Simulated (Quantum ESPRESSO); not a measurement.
# IrAl(110), 4 layers against a metal electrode, stepped through the charge of the slab, part 2 of 4

Aim: how the results for IrAl(110), 4 layers against a metal electrode change with the charge of the slab.

Quantum ESPRESSO 7.5; plane-wave DFT, PBE, GBRV ultrasoft pseudopotentials.

So far. Step 2 (Variable-cell relaxation of the reference):  The last row is no step: it is a fresh SCF in the final cell with a new plane-wave basis, +0 meV from the row before.

The structure was built from a prototype and need not be the compound's stable phase.

## Step 3: Relaxing the ions of the reference

What the set-up leaves free in this member is relaxed.

System of this step: IrAl(110), 4 layers. The cell holds 8 atoms: 4 Ir and 4 Al. Cell: a = 3.015 Å, b = 4.266 Å, c = 21.381 Å, α = 90.0°, β = 90.0°, γ = 90.0°. It derives from IrAl. Vacuum lies along c.

Input file ref.relax.in:

```
&control
  prefix = 'ref.relax'
  outdir = './out'
  pseudo_dir = './pseudo'
  nstep = 40
  forc_conv_thr = 0.001
  calculation = 'relax'
/
&system
  ibrav = 0
  nat = 8
  ntyp = 2
  ecutwfc = 40
  ecutrho = 200
  occupations = 'smearing'
  smearing = 'mv'
  degauss = 0.02
/
&electrons
  conv_thr = 1e-08
  mixing_beta = 0.4
  electron_maxstep = 120
  mixing_mode = 'local-TF'
/
&ions
/
ATOMIC_SPECIES
  Ir  192.2170  ir_pbe_v1.2.uspp.F.UPF
  Al  26.9815  al_pbe_v1.uspp.F.UPF
CELL_PARAMETERS angstrom
  3.01517771300000 0.00000000000000 0.00000000000000
  0.00000000000000 4.26587211500000 0.00000000000000
  0.00000000000000 0.00000000000000 21.38106198139619
ATOMIC_POSITIONS crystal
  Ir  0.000000000000 0.000000000000 0.350362714021
  Al  0.500000000000 0.500000000000 0.350362714021
  Ir  0.000000000000 0.500000000000 0.450120904674
  Al  0.500000000000 0.000000000000 0.450120904674
  Ir  0.000000000000 0.000000000000 0.549879095326
  Al  0.500000000000 0.500000000000 0.549879095326
  Ir  0.000000000000 0.500000000000 0.649637285979
  Al  0.500000000000 0.000000000000 0.649637285979
K_POINTS automatic
  10 8 1 0 0 0
```

Command:

```console
$ OMP_NUM_THREADS=1 mpirun -n 4 pw.x -nk 4 -in ref.relax.in > ref.relax.out
```

Log:

```text
[banner, memory and clock lines left out]
Program PWSCF v.7.5 starts

          URL

     Message from routine setup:
     using ibrav=0 with symmetry is DISCOURAGED, use correct ibrav instead

     G-vector sticks info

     bravais-lattice index     =            0
     lattice parameter (alat)  =       5.6979  a.u.
     unit-cell volume          =    1855.8660 (a.u.)^3
     number of atoms/cell      =            8
     number of atomic types    =            2
     number of electrons       =        72.00
     number of Kohn-Sham states=           43
     kinetic-energy cutoff     =      40.0000  Ry
     charge density cutoff     =     200.0000  Ry
     scf convergence threshold =      1.0E-08
     mixing beta               =       0.4000
     number of iterations used =            8  local-TF  mixing
     energy convergence thresh.=      1.0E-04
     force convergence thresh. =      1.0E-03
     Exchange-correlation= SLA  PW   PBE  PBE
                           (   1   4   3   4   0   0   0)
     nstep                     =           40

     celldm(1)=   5.697860  celldm(2)=   0.000000  celldm(3)=   0.000000
     celldm(4)=   0.000000  celldm(5)=   0.000000  celldm(6)=   0.000000

     crystal axes: (cart. coord. in units of alat)
               a(1) = (   1.000000   0.000000   0.000000 )
               a(2) = (   0.000000   1.414800   0.000000 )
               a(3) = (   0.000000   0.000000   7.091145 )

     reciprocal axes: (cart. coord. in units 2 pi/alat)
               b(1) = (  1.000000  0.000000  0.000000 )
               b(2) = (  0.000000  0.706814  0.000000 )
               b(3) = (  0.000000  0.000000  0.141021 )

     PseudoPot. # 1 for Ir read from file:
     ./pseudo/ir_pbe_v1.2.uspp.F.UPF
     Pseudo is Ultrasoft + core correction, Zval = 15.0
     Generated by new atomic code, or converted to UPF format
     Using radial grid of  983 points,  7 beta functions with:
                l(1) =   0
                l(2) =   0
                l(3) =   1
                l(4) =   1
                l(5) =   1
                l(6) =   2
                l(7) =   2
     Q(r) pseudized with  8 coefficients,  rinner =    1.400   1.400   1.400
                                                       1.400   1.400

     PseudoPot. # 2 for Al read from file:
     ./pseudo/al_pbe_v1.uspp.F.UPF
     Pseudo is Ultrasoft + core correction, Zval =  3.0
     Generated by new atomic code, or converted to UPF format
     Using radial grid of  893 points,  3 beta functions with:
                l(1) =   0
                l(2) =   1
                l(3) =   2
     Q(r) pseudized with  8 coefficients,  rinner =    0.900   0.900   0.900
                                                       0.900   0.900

     atomic species   valence    mass     pseudopotential
     Ir               15.00   192.21700     Ir( 1.00)
     Al                3.00    26.98150     Al( 1.00)

      8 Sym. Ops., with inversion, found ( 4 have fractional translation)

   Cartesian axes

     site n.     atom                  positions (alat units)
         1        Ir     tau(   1) = (   0.0000000   0.0000000   2.4844728  )
         2        Al     tau(   2) = (   0.5000000   0.7073998   2.4844728  )
         3        Ir     tau(   3) = (   0.0000000   0.7073998   3.1918725  )
         4        Al     tau(   4) = (   0.5000000   0.0000000   3.1918725  )
         5        Ir     tau(   5) = (   0.0000000   0.0000000   3.8992723  )
         6        Al     tau(   6) = (   0.5000000   0.7073998   3.8992723  )
         7        Ir     tau(   7) = (   0.0000000   0.7073998   4.6066721  )
         8        Al     tau(   8) = (   0.5000000   0.0000000   4.6066721  )

     number of k points=    30  Marzari-Vanderbilt smearing, width (Ry)=  0.0200
                       cart. coord. in units 2pi/alat
        k(    1) = (   0.0000000   0.0000000   0.0000000), wk =   0.0250000
        k(    2) = (   0.0000000   0.0883517   0.0000000), wk =   0.0500000
        k(    3) = (   0.0000000   0.1767035   0.0000000), wk =   0.0500000
        k(    4) = (   0.0000000   0.2650552   0.0000000), wk =   0.0500000
        k(    5) = (   0.0000000  -0.3534070   0.0000000), wk =   0.0250000
        k(    6) = (   0.1000000   0.0000000   0.0000000), wk =   0.0500000
        k(    7) = (   0.1000000   0.0883517   0.0000000), wk =   0.1000000
        k(    8) = (   0.1000000   0.1767035   0.0000000), wk =   0.1000000
        k(    9) = (   0.1000000   0.2650552   0.0000000), wk =   0.1000000
        k(   10) = (   0.1000000  -0.3534070   0.0000000), wk =   0.0500000
        k(   11) = (   0.2000000   0.0000000   0.0000000), wk =   0.0500000
        k(   12) = (   0.2000000   0.0883517   0.0000000), wk =   0.1000000
        k(   13) = (   0.2000000   0.1767035   0.0000000), wk =   0.1000000
        k(   14) = (   0.2000000   0.2650552   0.0000000), wk =   0.1000000
        k(   15) = (   0.2000000  -0.3534070   0.0000000), wk =   0.0500000
        k(   16) = (   0.3000000   0.0000000   0.0000000), wk =   0.0500000
        k(   17) = (   0.3000000   0.0883517   0.0000000), wk =   0.1000000
        k(   18) = (   0.3000000   0.1767035   0.0000000), wk =   0.1000000
        k(   19) = (   0.3000000   0.2650552   0.0000000), wk =   0.1000000
        k(   20) = (   0.3000000  -0.3534070   0.0000000), wk =   0.0500000
        k(   21) = (   0.4000000   0.0000000   0.0000000), wk =   0.0500000
        k(   22) = (   0.4000000   0.0883517   0.0000000), wk =   0.1000000
        k(   23) = (   0.4000000   0.1767035   0.0000000), wk =   0.1000000
        k(   24) = (   0.4000000   0.2650552   0.0000000), wk =   0.1000000
        k(   25) = (   0.4000000  -0.3534070   0.0000000), wk =   0.0500000
        k(   26) = (  -0.5000000   0.0000000   0.0000000), wk =   0.0250000
        k(   27) = (  -0.5000000   0.0883517   0.0000000), wk =   0.0500000
        k(   28) = (  -0.5000000   0.1767035   0.0000000), wk =   0.0500000
        k(   29) = (  -0.5000000   0.2650552   0.0000000), wk =   0.0500000
        k(   30) = (  -0.5000000  -0.3534070   0.0000000), wk =   0.0250000

     Dense  grid:    88681 G-vectors     FFT dimensions: (  25,  40, 192)

     Smooth grid:    63437 G-vectors     FFT dimensions: (  24,  36, 180)

     Initial potential from superposition of free atoms

     starting charge      69.9900, renormalised to      72.0000

     negative rho (up, down):  1.471E+00 0.000E+00
     Starting wfcs are   64 randomized atomic wfcs

     per-process dynamical memory:   118.9 Mb

     Self-consistent Calculation

     iteration #  1     ecut=    40.00 Ry     beta= 0.40
[...]
6.9175   7.3568   8.0359

          k = 0.4000 0.2651 0.0000 (  7939 PWs)   bands (ev):

   -44.9338 -44.9262 -44.9226 -44.9185 -44.8304 -44.8233 -44.5809 -44.5809
   -44.4533 -44.4524 -44.3710 -44.3705  -3.3185  -2.9448  -2.3458  -2.1744
    -1.2564  -0.9243  -0.5912  -0.4348   0.1717   0.5395   0.6894   0.7941
     1.1369   1.4356   1.6091   1.7488   2.0694   2.0939   2.2414   2.2587
     2.7238   2.9327   3.1429   3.3795   4.3267   5.0070   5.5753   5.8083
     6.9962   7.0460   7.9359

          k = 0.4000-0.3534 0.0000 (  7928 PWs)   bands (ev):

   -44.9299 -44.9299 -44.9222 -44.9222 -44.8258 -44.8258 -44.5809 -44.5809
   -44.4529 -44.4529 -44.3706 -44.3706  -3.0660  -3.0660  -2.3035  -2.3035
    -0.8740  -0.8740  -0.5004  -0.5004   0.3748   0.3748   1.0009   1.0009
     1.3468   1.3468   1.5802   1.5802   2.0422   2.0422   2.3286   2.3286
     2.4893   2.4893   2.8228   2.8228   4.5282   4.5282   5.8007   5.8007
     7.1124   7.1124   7.6407

          k =-0.5000 0.0000 0.0000 (  7956 PWs)   bands (ev):

   -44.9462 -44.9328 -44.9258 -44.8974 -44.8465 -44.8208 -44.5940 -44.5940
   -44.4516 -44.4510 -44.3709 -44.3703  -3.2393  -2.5239  -2.3119  -1.9187
    -1.8227  -1.6549  -1.4088  -0.7407  -0.7381   0.0544   0.2287   0.7195
     0.9044   0.9976   1.1130   2.2138   2.3496   2.3936   2.4805   3.2239
     3.9406   4.0183   4.1781   4.9966   5.3173   5.6439   5.8839   6.3523
     6.8794   7.4678   7.8483

          k =-0.5000 0.0884 0.0000 (  7948 PWs)   bands (ev):

   -44.9454 -44.9331 -44.9265 -44.9019 -44.8430 -44.8208 -44.5940 -44.5940
   -44.4514 -44.4512 -44.3706 -44.3703  -3.0709  -2.6107  -2.4540  -1.9539
    -1.6923  -1.6611  -1.2863  -0.6888  -0.5879   0.1601   0.1658   0.8860
     0.9516   0.9919   1.3677   2.0613   2.1607   2.4946   2.5017   3.0815
     3.8123   3.8239   4.2654   4.9872   5.2708   5.5541   5.6976   6.2916
     6.9888   7.0735   7.8925

          k =-0.5000 0.1767 0.0000 (  7938 PWs)   bands (ev):

   -44.9430 -44.9335 -44.9285 -44.9115 -44.8358 -44.8210 -44.5940 -44.5940
   -44.4518 -44.4511 -44.3702 -44.3698  -2.7905  -2.7056  -2.5821  -2.0405
    -1.7930  -1.3282  -0.9689  -0.5342  -0.1625   0.2955   0.4967   0.6453
     1.1781   1.2119   1.5570   1.9492   2.2457   2.3925   2.3956   2.6977
     3.5514   3.6714   4.0239   4.9180   5.0824   5.1253   5.1255   5.4550
     7.1466   7.2438   7.2564

          k =-0.5000 0.2651 0.0000 (  7934 PWs)   bands (ev):

   -44.9395 -44.9324 -44.9317 -44.9212 -44.8291 -44.8220 -44.5940 -44.5940
   -44.4520 -44.4511 -44.3698 -44.3693  -2.9382  -2.9016  -2.1152  -1.9846
    -1.8369  -0.8209  -0.6883  -0.2495   0.0926   0.4059   0.6918   0.9714
     1.1973   1.2288   1.4972   1.8339   2.1592   2.3218   2.5065   2.6335
     3.0617   3.3840   3.5428   4.2360   4.3563   4.7804   5.0265   5.1462
     6.8075   7.0835   7.2781

          k =-0.5000-0.3534 0.0000 (  7944 PWs)   bands (ev):

   -44.9356 -44.9356 -44.9285 -44.9285 -44.8246 -44.8246 -44.5940 -44.5940
   -44.4516 -44.4516 -44.3694 -44.3694  -2.9831  -2.9831  -2.1058  -2.1058
    -1.0295  -1.0295  -0.2990  -0.2990   0.1252   0.1252   1.1455   1.1455
     1.3970   1.3970   1.4301   1.4301   2.2193   2.2193   2.5852   2.5852
     2.8205   2.8205   3.6615   3.6615   4.4308   4.4308   5.0649   5.0649
     6.8743   6.9038   6.9038

     the Fermi energy is     3.8373 ev

!    total energy              =    -754.26912145 Ry
     estimated scf accuracy    <          4.0E-11 Ry
     smearing contrib. (-TS)   =       0.00106512 Ry
     internal energy E=F+TS    =    -754.27018657 Ry

     The total energy is F=E-TS. E is the sum of the following terms:
     one-electron contribution =   -3758.80284883 Ry
     hartree contribution      =    1896.54968610 Ry
     xc contribution           =    -219.06187518 Ry
     ewald contribution        =    1327.04485135 Ry

     convergence has been achieved in  12 iterations

     negative rho (up, down):  1.265E+00 0.000E+00

     Forces acting on atoms (cartesian axes, Ry/au):

     atom    1 type  1   force =     0.00000000    0.00000000    0.00105983
     atom    2 type  2   force =     0.00000000    0.00000000   -0.00209340
     atom    3 type  1   force =     0.00000000    0.00000000   -0.00313026
     atom    4 type  2   force =     0.00000000    0.00000000    0.00189818
     atom    5 type  1   force =     0.00000000    0.00000000    0.00313026
     atom    6 type  2   force =     0.00000000    0.00000000   -0.00189818
     atom    7 type  1   force =     0.00000000    0.00000000   -0.00105983
     atom    8 type  2   force =     0.00000000    0.00000000    0.00209340

     Total force =     0.006149     Total SCF correction =     0.000022
     Energy error            =      1.5E-04 Ry
     Gradient error          =      3.1E-03 Ry/Bohr

     number of scf cycles    =   7
     number of bfgs steps    =   6

     energy             old  =    -754.2689672616 Ry
     energy             new  =    -754.2691214462 Ry

     CASE: energy            _new < energy            _old

     new trust radius        =       0.0183044458 bohr
     new conv_thr            =       0.0000000002 Ry

ATOMIC_POSITIONS (crystal)
Ir               0.0000000000        0.0000000000        0.3547249725
Al               0.5000000000        0.5000000000        0.3460826938
Ir               0.0000000000        0.5000000000        0.4524127769
Al               0.5000000000        0.0000000000        0.4492391110
Ir               0.0000000000        0.0000000000        0.5475872231
Al               0.5000000000        0.5000000000        0.5507608890
Ir               0.0000000000        0.5000000000        0.6452750275
Al               0.5000000000        0.0000000000        0.6539173062

     XML data file
     NEW-OLD atomic charge density approx. for the potential

     negative rho (up, down):  1.267E+00 0.000E+00

     per-process dynamical memory:   132.9 Mb

     Self-consistent Calculation

     iteration #  1     ecut=    40.00 Ry     beta= 0.40
     Davidson diagonalization with overlap
     ethr =  1.00E-06,  avg # of iterations =  5.0

     negative rho (up, down):  1.267E+00 0.000E+00

     total energy              =    -754.26924136 Ry
     estimated scf accuracy    <       0.00015039 Ry

     iteration #  2     ecut=    40.00 Ry     beta= 0.40
     Davidson diagonalization with overlap
     ethr =  2.09E-07,  avg # of iterations =  1.7

     negative rho (up, down):  1.267E+00 0.000E+00

     total energy              =    -754.26922512 Ry
     estimated scf accuracy    <       0.00006969 Ry

     iteration #  3     ecut=    40.00 Ry     beta= 0.40
     Davidson diagonalization with overlap
     ethr =  9.68E-08,  avg # of iterations =  2.0

     negative rho (up, down):  1.267E+00 0.000E+00

     total energy              =    -754.26923574 Ry
     estimated scf accuracy    <       0.00000397 Ry

     iteration #  4     ecut=    40.00 Ry     beta= 0.40
     Davidson diagonalization with overlap
     ethr =  5.51E-09,  avg # of iterations =  2.7

     negative rho (up, down):  1.267E+00 0.000E+00

     total energy              =    -754.26923601 Ry
     estimated scf accuracy    <       0.00000241 Ry

     iteration #  5     ecut=    40.00 Ry     beta= 0.40
     Davidson diagonalization with overlap
     ethr =  3.35E-09,  avg # of iterations =  1.2

     negative rho (up, down):  1.267E+00 0.000E+00

     total energy              =    -754.26923584 Ry
     estimated scf accuracy    <       0.00000127 Ry

     iteration #  6     ecut=    40.00 Ry     beta= 0.40
     Davidson diagonalization with overlap
     ethr =  1.77E-09,  avg # of iterations =  2.0

     negative rho (up, down):  1.267E+00 0.000E+00

     total energy              =    -754.26923594 Ry
     estimated scf accuracy    <       0.00000018 Ry

     iteration #  7     ecut=    40.00 Ry     beta= 0.40
     Davidson diagonalization with overlap
     ethr =  2.51E-10,  avg # of iterations =  3.7

     negative rho (up, down):  1.267E+00 0.000E+00

     total energy              =    -754.26923590 Ry
     estimated scf accurac
```

Elapsed: 9 min, on 4 MPI ranks of Intel Xeon Platinum 8488C (Sapphire Rapids), shared host; peak memory 0.94 GiB.

Step by step:

```csv
step,energy less that of the first step (eV),largest force (eV/Å)
1,0.0000,1.1252
2,-0.1032,0.8487
3,-0.1796,0.5145
4,-0.2230,0.2204
5,-0.2253,0.1655
6,-0.2273,0.1151
7,-0.2294,0.0805
8,-0.2309,0.0969
9,-0.2314,0.0715
10,-0.2317,0.0274
11,-0.2318,0.0064
```

The atoms that moved most (Å):

```csv
atom,dx,dy,dz,length
Al8,0.000,0.000,0.097,0.097
Al2,0.000,0.000,-0.097,0.097
Ir1,0.000,0.000,0.096,0.096
Ir7,0.000,0.000,-0.096,0.096
Ir5,0.000,0.000,-0.041,0.041
Ir3,0.000,0.000,0.041,0.041
Al4,0.000,0.000,-0.016,0.016
Al6,0.000,0.000,0.016,0.016
```

The relaxation lowers the energy by 29 meV an atom.

This step gave:

| Quantity | Value |
| --- | --- |
| free energy | -10262.3566 eV |
| Fermi energy | 3.846 eV |

(Part 2 of 4 ends here.)

[Logs are printed without paths, hosts, clocks, repeated set-up lines and the standing remarks that a program may print on its own settings, such as how far it seeks lower states.]

[Hosts, paths, dates, database ids (printed as entryN), source tags and the programs' standing remarks are cut or masked in the printed files.]

[Maps of the electrostatic potential energy from the unnamed code leave out the sawtooth potential of an applied field or a dipole correction, so their vacuum need not be flat; planar profiles and work functions include it.]
